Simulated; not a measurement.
# 1T-ZrSSe monolayer in a perpendicular field, part 2 of 2

Wanted: the out-of-plane response of the 1T-ZrSSe monolayer. A positive field points along +c.

Plane-wave DFT, PBE-D3(BJ), built-in PAW.

So far. Step 2 (Relaxing the slab): The lattice constant a goes from 3.740 to 3.701 Å.

## 3. Single point, field 0

A sawtooth potential applies the field, turning back in the middle of the vacuum. With the dipole correction the typed value is the field outside the slab. The induced dipole is small, so the SCF threshold is tight.

The cell differs from the one that the last finished run ended in (c 37.602 → 21.049 Å).

The input, input.yaml:

```yaml
crystal:
  lattice:
    - [3.7006370889, 0.0, 0.0]
    - [-1.8503185445, 3.2048457292, 0.0]
    - [0.0, 0.0, 21.049079579]
  atoms:
    - { symbol: Se, position: [0.6666666667, 0.3333333333, 0.42757214] }
    - { symbol: Zr, position: [0.0, 0.0, 0.5058801897] }
    - { symbol: S, position: [0.3333333333, 0.6666666667, 0.57242786] }
kpoints:
  mp_grid: { grid: [12, 12, 1] }
  band_path:
    path: [[0, 0, 0], [0.5, 0, 0], [0.33333333, 0.33333333, 0], [0, 0, 0]]
    npoints: 16
hamiltonian:
  xc: pbe
  dispersion: d3bj
scf:
  occupations: { method: fermi_dirac, width: 0.02585 }
  convergence: { dr2_threshold: 1.0e-10 }
efield:
  axis: 3
  dipole_correction: true
  ramp_position: 0.97
  ramp_width: 0.06
  amplitude: 0
output:
  dos: { projected: true, e_range: [-6, 5] }
  write_potential: true
  write_density: true
  volumetric_format: npy
  elf: true
```

Launch:

```
$ dft run input.yaml --threads 2 --pin off --max-ram 3072MiB --backend cpu --events-out ev --progress --plain --runs-dir out
```

Numbers of over 12 decimals in the logs are rounded to 6 here.

The log of the run:

```text
[...]
Crystal: 3 atoms, lattice volume = 249.641 Å³
Basis set: ecut = 420 eV, 4919 PW (Γ)
Bands: 21, of which v1, the nominal top of the filled ones, is band 17 counted from 1 (16 counted from 0)
Symmetry: 6 space group operations
[...]
k-points: 19 of 144 (time reversal used)
[...]
SCF iter   1: F=—  HF=-10560.132598 eV  |F-HF|=—  |Δ(HF+E_count)|=         —  Δρ=1.11e-3  dr2=1.72e-2  ethr=1.77e-3  p=-0.005 e·Å  D=-3.38e-3 V/Å  ΔV_dip=0.07 eV  dr2_dipole=3.37e-3  V_vac-E_F(+/−)=5.44/5.37 eV  ⟨swp⟩=7.5  Hψ=2052  notcnv=0
efield: sawtooth ramp at fractional position 0.9700 (set: `efield.ramp_position`, or a place that a band, a saddle search or an elastic batch's reference lends), width 0.0600; the density the first Hamiltonian is built on has a dipole p = -0.005 e·Å; the dipole correction subtracts the counter field D = -3.38e-3 V/Å, which shifts the + side's vacuum level by +0.07 eV against the − side's; the planar-averaged density in the ramp window peaks in size at 8.1e-6 e/Å³
[...]
SCF iter   2: F=—  HF=-10560.156999 eV  |F-HF|=—  |Δ(HF+E_count)|=   2.44e-2  Δρ=2.93e-3  dr2=2.11e-1  ethr=5.05e-5  p=0.044 e·Å  D=3.16e-2 V/Å  ΔV_dip=-0.66 eV  dr2_dipole=5.52e-2  V_vac-E_F(+/−)=5.12/5.78 eV  ⟨swp⟩=4.1  Hψ=944  notcnv=0
[...]
SCF iter  10: F=-10560.131053 eV  HF=-10560.131053 eV  |F-HF|=7.64e-11  |Δ(HF+E_count)|=  7.69e-10  Δρ=1.21e-7  dr2=2.52e-11  ethr=1.00e-12  p=0.002 e·Å  D=1.45e-3 V/Å  ΔV_dip=-0.03 eV  dr2_dipole=1.32e-12  V_vac-E_F(+/−)=5.46/5.49 eV  ⟨swp⟩=3.6  Hψ=1024  notcnv=0
SCF 1 converged in 10 iterations: F = -10560.131053 eV  dr2 = 2.52e-11
[...]
NSCF: frozen V_eff on 49 k-points
efield: sawtooth ramp at fractional position 0.9700 (kept from the solve that this one continues, or follows in the run), width 0.0600; the density the first Hamiltonian is built on has a dipole p = 0.002 e·Å; the dipole correction subtracts the counter field D = 1.45e-3 V/Å, which shifts the + side's vacuum level by -0.03 eV against the − side's; the planar-averaged density in the ramp window peaks in size at 7.1e-6 e/Å³
WARN: The output density's exchange-correlation potential varies sharply where the density is thin. Do not read a vacuum level from v_tot or v_xc, or from such a field of the output density. On a cell that repeats whose density bears no net charge and no dipole along the vacuum's axis use v_es (v_loc + v_h of the components); under efield.dipole_correction with no amplitude use v_es + v_field, which holds any externa [...]
SCF converged after 10 iterations
Free energy (F): -10560.131053 eV
[...]
Internal energy: -10560.131053 eV  (E = F + TS)
E sigma→0 (E₀):  -10560.131053 eV
Entropy (-TS):   -0.000000 eV (-0.000 meV/atom)
Fermi energy:    -1.461422 eV
Dipole field:    D = 0.001448 V/Å  (p = 0.001997 e·Å, saw-weighted, corrected)
Work function:   Φ+ = 5.4645 eV   Φ− = 5.4950 eV
Levels:          The Fermi level and band energies are counted from a zero that moves with the ramp; work functions are not
[...]
--- Band table (eV; the first three rows and the last of 19) ---
  k-point 0: bands = [... 13 lower, -4.6285, -3.0007, -1.7642, -1.7642, -0.5231, -0.5231, 0.2197, 2.9506]
  k-point 1: bands = [... 13 lower, -4.5936, -2.8475, -2.2971, -2.0044, -0.4474, -0.2460, 0.3587, 2.5428]
  k-point 2: bands = [... 13 lower, -4.5116, -3.3555, -2.5535, -2.3936, -0.5469, 0.2355, 0.6420, 2.1437]
  k-point 18: bands = [... 13 lower, -5.1579, -4.0412, -3.8200, -3.7531, 0.2535, 0.7179, 0.9700, 2.8587]
```

The job ended after 7.3 s (2 threads of AMD EPYC 7R13 (Zen 3), shared host; peak memory 0.57 GiB; 14 s of CPU time).

Reading the cycles: dr2 is the Hartree energy of the density residual (eV), the measure of convergence; HF is the Harris–Foulkes estimate of the energy, which meets the free energy F at convergence.

Numbers from this step:

```yaml
dipole_along_the_normal: 0.001997 e·Å
gap_along_the_path: 0.6232 eV
smallest_direct_gap_along_the_path: 1.241 eV
step_between_the_vacuum_levels: -0.03048 eV
ionisation_energy_upper_face: 5.767 eV
electron_affinity_upper_face: 5.144 eV
ionisation_energy_lower_face: 5.798 eV
gap_the_smaller_of_path_and_mesh: 0.6232 eV
```

Running mean over a fixed 2.8 Å (it still follows the layers) of the planar mean; the ramp of the sawtooth is left out. Table of electron's electrostatic potential energy less the Fermi level by z:

z (Å), electron's electrostatic potential energy less the Fermi level (eV) and a bar from the least value:
```
     2.92       5.49 ##############################
     3.36       5.49 ##############################
     3.80       5.49 ##############################
     4.09       5.49 ##############################
     4.53       5.49 ##############################
     4.97       5.49 ##############################
     5.41       5.49 ##############################
     5.85       5.47 ##############################
     6.14       5.44 ##############################
     6.58       5.27 ##############################
     7.02       4.64 ############################
     7.45       3.51 ##########################
     7.89       2.18 #######################
     8.33       0.68 ###################
     8.62      -0.45 #################
     9.06      -2.81 ############
     9.50      -5.52 ######
     9.94      -7.10 ##
    10.38      -7.83 #
    10.67      -8.15 
    11.11      -8.17 
    11.55      -7.12 ##
    11.99      -4.60 ########
    12.42      -1.77 ##############
    12.72      -0.26 #################
    13.16       1.68 ######################
    13.59       3.45 ##########################
    14.03       4.78 ############################
    14.47       5.30 ##############################
    14.91       5.42 ##############################
    15.20       5.45 ##############################
    15.64       5.46 ##############################
    16.08       5.46 ##############################
    16.52       5.46 ##############################
    16.96       5.46 ##############################
    17.25       5.46 ##############################
    17.69       5.46 ##############################
    18.13       5.46 ##############################
```

The density of states has structure finer than the step of the table below, so its rows give means over 0.25 eV, whole bins alone (the curve runs from -6 to 2.3 eV). Peaks (eV: height): -4.260: 3.93, -3.820: 7.56, -3.630: 10.3, -3.020: 28.0, -2.910: 6.34, -1.810: 4.96, 2.190: 6.45.

The density of states by energy, zero at the Fermi level of the run, which the smearing sets inside the gap; means over each step:

| energy (eV) | density of states (states/eV a cell) |
| --- | --- |
| -5.25 | 0 |
| -5.00 | 0.0343 |
| -4.75 | 1.16 |
| -4.50 | 1.68 |
| -4.25 | 2.89 |
| -4.00 | 2.01 |
| -3.75 | 6.04 |
| -3.50 | 2.12 |
| -3.25 | 2.78 |
| -3.00 | 8.21 |
| -2.75 | 3.83 |
| -2.50 | 1.99 |
| -2.25 | 1.47 |
| -2.00 | 2.14 |
| -1.75 | 3.60 |
| -1.50 | 3.60 |
| -1.25 | 2.65 |
| -1.00 | 1.76 |
| -0.75 | 0.479 |
| -0.50 | 0.288 |
| -0.25 | 0.0193 |
| 0.00 | 0 |
| 0.25 | 0.0852 |
| 0.50 | 1.21 |
| 0.75 | 1.59 |
| 1.00 | 2.82 |
| 1.25 | 2.01 |
| 1.50 | 1.31 |
| 1.75 | 1.49 |
| 2.00 | 2.28 |

Projected DOS per atom over height of the atomic layer and energy from the Fermi level. Layers: Se Zr S from below.

Ten even steps from '_' (0.00 states/eV) to '@' (2.45 states/eV), each cell a mean:
```
..%%..
..==__
__==__
..%%__
__==__
______
______
______
::__..
**..--
%%..==
++..::
--....
++==##
--**@@
++--**
----==
::--++
....::
______
______
______
```
Columns: height of the atomic layer (Å) from 9 to 12.0 (not evenly spaced); rows upwards: energy from the Fermi level (eV) from -5.96 to 2.32.

Electronic bands along the path, in eV, zero at the Fermi level of the run, which the smearing sets inside the gap:

| point | band 14 | band 15 | band 16 | band 17 | band 18 | band 19 | band 20 | band 21 |
| --- | --- | --- | --- | --- | --- | --- | --- | --- |
| Γ | -3.17 | -1.54 | -0.30 | -0.30 | 0.94 | 0.94 | 1.68 | 4.41 |
| halfway | -2.98 | -2.80 | -1.21 | -1.15 | 0.69 | 2.10 | 2.35 | 3.73 |
| M | -3.03 | -2.96 | -1.83 | -1.32 | 0.32 | 2.59 | 2.92 | 4.72 |
| halfway | -3.01 | -2.75 | -2.29 | -1.88 | 1.06 | 2.48 | 2.64 | 4.17 |
| K | -3.70 | -2.58 | -2.36 | -2.29 | 1.72 | 2.18 | 2.43 | 4.32 |
| halfway | -3.26 | -2.65 | -1.89 | -1.16 | 1.23 | 1.66 | 2.70 | 3.73 |
| Γ | -3.17 | -1.54 | -0.30 | -0.30 | 0.94 | 0.94 | 1.68 | 4.41 |

The electronic bands as a text plot (rows in eV, shown from -4.9 to 3.6 only):

```
    3.4 |       +
    3.0 |                   +++
    2.7 |            +++++++++++++++++      +++++++++++
    2.3 |       ++++++++++        ++++++++++           +++
    2.0 |   ++++ +++                      +++++++++       +++
    1.6 |+++   ++                     +++++++++    ++++++    ++++
    1.3 |  ++++                     ++         ++++++++++++++
    0.9 |++++++++++               ++                         ++++
    0.6 |          ++++++      +++
    0.2 |                ++++++
   -0.1 |*                                                      *
   -0.5 | ***                                                ***
   -0.8 |   *****                                         *****
   -1.2 |   *******************                    **********
   -1.5 |*** **      ****      **               ***   *** ** ****
   -1.9 |      *         **************     ****   ***   *
   -2.3 |       *                 ***  *****    ***    **
   -2.6 |        **                **************  ****
   -3.0 |   *************************            **    ******
   -3.3 |****                **      **     ***********     *****
   -3.7 |    ****************  *****************************
   -4.0 |      ******                  ******   ************
   -4.4 |******      ****           ***      ***            *****
   -4.7 |                ***********
         Γ                   M           K                      Γ
```

Electrostatic potential energy in the ca plane at fractional y = 0.000, with atoms of Zr within 0.2 Å of it. With pseudopotentials it is smooth inside the atoms' cores, unlike the true potential.

Values in eV, 6 rows by 16 columns, each cell a mean:
```
  4   4   4   4   4   4   3  -2 -31 -32  -3   3   4   4   4   4
  4   4   4   4   4   4   2  -1 -11 -12  -1   3   4   4   4   4
  4   4   4   4   4   4   1  -4  -1  -1  -2   3   4   4   4   4
  4   4   4   4   4   4   1  -3  -2  -3  -1   3   4   4   4   4
  4   4   4   4   4   4   3  -1 -18 -19  -1   3   4   4   4   4
  4   4   4   4   4   4   3  -2 -33 -35  -4   3   4   4   4   4
```
Columns run along c (16.0 Å, from fractional 0.09 to 0.85 of the cell; values clipped at the 3rd and 97th percentile), rows up along a (3.7 Å). Atoms in or near the plane, at fractional coordinates: Zr at (0.51, 0.00).

Valence density in the ca plane at fractional y = 0.000, with atoms of Zr within 0.2 Å of it. It is the smooth field of the valence electrons, not physical close to the nuclei.

Ten steps, logarithmic in the rise over the least value, from '0' (0.0 e/Å³) to '9' (3.9 e/Å³), each cell a mean:
```
00000000000000122479998521100000000000000000
00000000000001223458986432100000000000000000
00000000000011234445554443210000000000000000
00000000000012344443334444310000000000000000
00000000000012455543334554321000000000000000
00000000000012445443334454321000000000000000
00000000000012344444444443210000000000000000
00000000000001233456775432210000000000000000
00000000000001122469998522100000000000000000
00000000000000112479999521100000000000000000
```
Columns run along c (16.0 Å, from fractional 0.16 to 0.92 of the cell), rows up along a (3.7 Å). Atoms in or near the plane, at fractional coordinates: Zr at (0.51, 0.00).

ELF in the ca plane at fractional y = 0.000, with atoms of Zr within 0.2 Å of it. It is the smooth field of the valence electrons, not physical close to the nuclei.

Values, 6 rows by 16 columns, each cell a mean:
```
0.00 0.00 0.00 0.00 0.00 0.01 0.08 0.15 0.60 0.62 0.11 0.05 0.00 0.00 0.00 0.00
0.00 0.00 0.00 0.00 0.00 0.07 0.38 0.55 0.29 0.29 0.51 0.29 0.03 0.00 0.00 0.00
0.00 0.00 0.00 0.00 0.01 0.20 0.65 0.73 0.39 0.43 0.77 0.54 0.09 0.00 0.00 0.00
0.00 0.00 0.00 0.00 0.01 0.16 0.60 0.71 0.33 0.35 0.74 0.49 0.07 0.00 0.00 0.00
0.00 0.00 0.00 0.00 0.00 0.04 0.26 0.41 0.40 0.41 0.35 0.18 0.02 0.00 0.00 0.00
0.00 0.00 0.00 0.00 0.00 0.00 0.05 0.10 0.58 0.59 0.08 0.03 0.00 0.00 0.00 0.00
```
Columns run along c (16.0 Å, from fractional 0.09 to 0.85 of the cell), rows up along a (3.7 Å). Atoms in or near the plane, at fractional coordinates: Zr at (0.51, 0.00).

The gap is 0.62 eV, with the valence edge 5.77 eV and the conduction edge 5.14 eV under the upper vacuum level.

## 4. Atoms held, field 0.1 V/Å

Edit input.yaml of step 3 so:

```diff
@@ -25,5 +25,4 @@
   ramp_width: 0.06
-  amplitude: 0
+  amplitude: 0.1
 output:
-  dos: { projected: true, e_range: [-6, 5] }
   write_potential: true
@@ -31,2 +30 @@
   volumetric_format: npy
-  elf: true
```

The log of the run:

```text
[...]
Crystal: 3 atoms, lattice volume = 249.641 Å³
Basis set: ecut = 420 eV, 4919 PW (Γ)
Bands: 21, of which v1, the nominal top of the filled ones, is band 17 counted from 1 (16 counted from 0)
Symmetry: 6 space group operations
[...]
k-points: 19 of 144 (time reversal used)
[...]
--- Band table (eV; the first three rows and the last of 19) ---
  k-point 0: bands = [... 13 lower, -4.6307, -3.0105, -1.7718, -1.7718, -0.5279, -0.5279, 0.2166, 2.9457]
  k-point 1: bands = [... 13 lower, -4.5956, -2.8565, -2.3053, -2.0120, -0.4523, -0.2511, 0.3556, 2.5377]
  k-point 2: bands = [... 13 lower, -4.5131, -3.3632, -2.5633, -2.4016, -0.5513, 0.2302, 0.6369, 2.1413]
  k-point 18: bands = [... 13 lower, -5.1691, -4.0350, -3.8374, -3.7604, 0.2497, 0.7105, 0.9644, 2.8482]
[key lines of the parts left out:]
SCF converged after 12 iterations
Free energy (F): -10560.132889 eV
Fermi energy:    -1.466628 eV
Dipole field:    D = 0.025172 V/Å  (p = 0.034728 e·Å, saw-weighted, corrected)
```

Run time: 7.5 s. Hardware: 2 threads; peak memory 0.53 GiB; 15 s of CPU time.

The dipole is 0.0347 e·Å, 0.0327 e·Å from its value without field, and the gap 0.628 eV.

## 5. Atoms held, field -0.1 V/Å

Edit input.yaml of step 4 so:

```diff
@@ -25,3 +25,3 @@
   ramp_width: 0.06
-  amplitude: 0.1
+  amplitude: -0.1
 output:
```

The log of the run:

```text
[...]
Crystal: 3 atoms, lattice volume = 249.641 Å³
Basis set: ecut = 420 eV, 4919 PW (Γ)
Bands: 21, of which v1, the nominal top of the filled ones, is band 17 counted from 1 (16 counted from 0)
Symmetry: 6 space group operations
[...]
k-points: 19 of 144 (time reversal used)
[...]
--- Band table (eV; the first three rows and the last of 19) ---
  k-point 0: bands = [... 13 lower, -4.6272, -2.9918, -1.7573, -1.7573, -0.5190, -0.5190, 0.2216, 2.9548]
  k-point 1: bands = [... 13 lower, -4.5924, -2.8393, -2.2898, -1.9976, -0.4433, -0.2417, 0.3607, 2.5442]
  k-point 2: bands = [... 13 lower, -4.5109, -3.3485, -2.5446, -2.3864, -0.5432, 0.2401, 0.6459, 2.1435]
  k-point 18: bands = [... 13 lower, -5.1476, -4.0482, -3.8034, -3.7464, 0.2566, 0.7245, 0.9749, 2.8683]
[key lines of the parts left out:]
SCF converged after 12 iterations
Free energy (F): -10560.132489 eV
Fermi energy:    -1.456989 eV
Dipole field:    D = -0.022269 V/Å  (p = -0.030722 e·Å, saw-weighted, corrected)
```

It took 7.5 s on 2 threads; peak memory 0.52 GiB; 15 s of CPU time.

The dipole is -0.0307 e·Å, -0.0327 e·Å from its value without field, and the gap 0.618 eV.

## 6. Response, atoms held

This step: plane-wave DFT, PBE-D3(BJ), built-in PAW; response to a field along the normal, atoms held.

The dipoles give the slope, and the difference of two potentials shows where the field is screened.

This step gave:

```yaml
equivalent_conductor_thickness_p_eps_0ae: 4.993 Å
distance_between_the_outer_atoms: 3.049 Å
```

Table of dipole of the cell by applied field:

| applied field (V/Å) | dipole of the cell (e·Å) |
| --- | --- |
| -0.1000 | -0.0307 |
| 0.0000 | 0.00200 |
| 0.1000 | 0.0347 |

Local field over the applied field, running mean. From the potentials at -0.1 and 0.1 V/Å; running mean over 2.5 Å. The local field over applied field by z:

| z (Å) | local field over applied field |
| --- | --- |
| 4.09 | 1.000 |
| 4.39 | 0.999 |
| 4.82 | 0.998 |
| 5.12 | 0.995 |
| 5.55 | 0.988 |
| 5.85 | 0.977 |
| 6.14 | 0.959 |
| 6.58 | 0.905 |
| 6.87 | 0.844 |
| 7.16 | 0.763 |
| 7.60 | 0.615 |
| 7.89 | 0.511 |
| 8.33 | 0.354 |
| 8.62 | 0.256 |
| 8.92 | 0.173 |
| 9.36 | 0.0929 |
| 9.65 | 0.0674 |
| 9.94 | 0.0558 |
| 10.38 | 0.0496 |
| 10.67 | 0.0525 |
| 11.11 | 0.0695 |
| 11.40 | 0.0908 |
| 11.69 | 0.126 |
| 12.13 | 0.218 |
| 12.42 | 0.302 |
| 12.72 | 0.400 |
| 13.16 | 0.555 |
| 13.45 | 0.658 |
| 13.89 | 0.801 |
| 14.18 | 0.875 |
| 14.47 | 0.927 |
| 14.91 | 0.970 |
| 15.20 | 0.984 |
| 15.49 | 0.992 |
| 15.93 | 0.997 |
| 16.23 | 0.999 |
| 16.66 | 1.000 |
| 16.96 | 1.000 |

Electrons, planar mean, per unit field. Induced electron density against z:

| z (Å) | induced electron density (e/Å³ per V/Å) |
| --- | --- |
| 4.09 | 1.6e-6 |
| 4.39 | 3.3e-6 |
| 4.82 | 9.4e-6 |
| 5.12 | 1.9e-5 |
| 5.55 | 5.2e-5 |
| 5.85 | 1.0e-4 |
| 6.14 | 1.9e-4 |
| 6.58 | 4.7e-4 |
| 6.87 | 8.4e-4 |
| 7.16 | 0.00144 |
| 7.60 | 0.00279 |
| 7.89 | 0.00359 |
| 8.33 | 0.00293 |
| 8.62 | 0.00151 |
| 8.92 | 7.2e-4 |
| 9.36 | 6.3e-4 |
| 9.65 | 2.8e-4 |
| 9.94 | -6.4e-4 |
| 10.38 | -5.6e-4 |
| 10.67 | 9.8e-5 |
| 11.11 | 4.7e-4 |
| 11.40 | 5.7e-5 |
| 11.69 | -4.8e-4 |
| 12.13 | -7.0e-4 |
| 12.42 | -0.00199 |
| 12.72 | -0.00346 |
| 13.16 | -0.00342 |
| 13.45 | -0.00244 |
| 13.89 | -0.00115 |
| 14.18 | -6.4e-4 |
| 14.47 | -3.5e-4 |
| 14.91 | -1.3e-4 |
| 15.20 | -6.6e-5 |
| 15.49 | -3.3e-5 |
| 15.93 | -1.1e-5 |
| 16.23 | -5.5e-6 |
| 16.66 | -1.8e-6 |
| 16.96 | -8.8e-7 |

The smaller of the gaps on the path and on the k-mesh, counted as 0 under 0.03 eV. The gap by applied field:

| applied field (V/Å) | gap (eV) |
| --- | --- |
| -0.1000 | 0.618 |
| 0.0000 | 0.623 |
| 0.1000 | 0.628 |

By hand: between -0.1 and 0.1 V/Å the dipole changes by 0.06545 e·Å, a slope of 0.3272 e·Å²/V. A perfect conductor of thickness t has p = ε₀AEt, so t = 180.95 × 0.3272 / 11.860 = 4.99 Å (e/ε₀ = 180.95 V·Å, A in Å²).

The induced dipole is that of a conductor 4.99 Å thick.

## 7. Summary of results

* gap without field: 0.623 eV
* ionisation energy, upper face: 5.77 eV
* electron affinity, upper face: 5.14 eV
* step between the vacuum levels: -0.0305 eV
* equivalent conductor thickness, atoms held: 4.99 Å

What this shows: The induced dipole equals that of a perfect conductor 4.99 Å thick, while the outer atoms lie 3.05 Å apart; an out-of-plane ε follows only once a thickness t is chosen, by 1 − 1/ε = 4.99 Å / t. The two faces differ: the vacuum level above lies 0.03 eV lower than the one below. The gap stays within 0.01 eV of 0.62 eV over the fields run, up to 0.1 V/Å in size. Semilocal functionals give gaps that are too small, and excitons are not included. Spin-orbit coupling is left out.

[Logs are printed without paths, hosts, clocks, repeated set-up lines and the standing remarks that a program may print on its own settings, such as how far it seeks lower states.]

[Hosts, paths, dates, database ids (printed as entryN), source tags and the programs' standing remarks are cut or masked in the printed files.]

[Maps of the electrostatic potential energy from the program leave out the sawtooth potential of an applied field or a dipole correction, so their vacuum need not be flat; planar profiles and work functions include it.]

[The density of states shown here was stored with 400 of the rows of the run's finer table, so its peaks can read low, often by over a quarter, or be missed, and its means over a window can be off by a tenth or more.]
